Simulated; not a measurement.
# The potential step between two gates: 1T-MgBrI bilayer, AA

Two oppositely charged gates put a neutral stack in a displacement field D. The voltage between them is D/ε₀ times an electrical distance, shorter than the real one because the stack screens.

How it was computed: unnamed code, plane waves with PAW datasets (the program's set soft_2), r2SCAN-D4; isolated slab, charged sheets 6 Å from the outer atoms behind model barriers, atoms held. Voltages count from the uncharged case.

```
  run  D/ε₀ (V/nm)  step in an electron's potential, upper less lower gate (eV)
run 1       −1.810                                                       −2.271
run 2        0.000                                                        0.000
run 3        0.905                                                        1.135
run 4        1.810                                                        2.270
run 5        2.714                                                        3.405
run 6        3.619                                                            ?
```

**Question.** What value belongs in the row marked “?”, and how far can the other rows tell?

A least-squares line through the 5 rows shown has slope 1.2546 and intercept −0.0003; no row lies more than 0.001 eV off it. The size of the slope, 1.255 nm, is the electrical distance; the sheets are 2.181 nm apart, and screening reaches beyond the outer atoms. At 3.619 it gives 1.2546 × 3.619 + (−0.0003) = 4.540 eV, beyond the rows fitted. Rounding and scatter of the rows alone allow about ±0.001 eV there.

The run itself gives 4.539 eV: a miss of −0.001 eV, or 0.0 % of the value. Screening stays linear to within 1 % over this range.

Caveats: The gates are model sheets, not atoms. Spin-orbit coupling is left out, which changes the bands of elements this heavy.

Measured cost of this study's runs, whether or not they are used above (r2SCAN-D4, MgIBr, 6 atoms, cutoff 500 eV), all on 4 threads of Arm Neoverse V2, shared host:

| run | k-mesh | runs | wall time |
| --- | --- | --- | --- |
| cell relaxation | 12×12×1 | 1 | 4.2 min |
| SCF, bands and DOS | 24×24×1 | 3 | 2.6 to 2.8 min each |
| SCF and bands | 24×24×1 | 3 | 2.5 to 2.7 min each |

[Logs are printed without paths, hosts, clocks, repeated set-up lines and the standing remarks that a program may print on its own settings, such as how far it seeks lower states.]
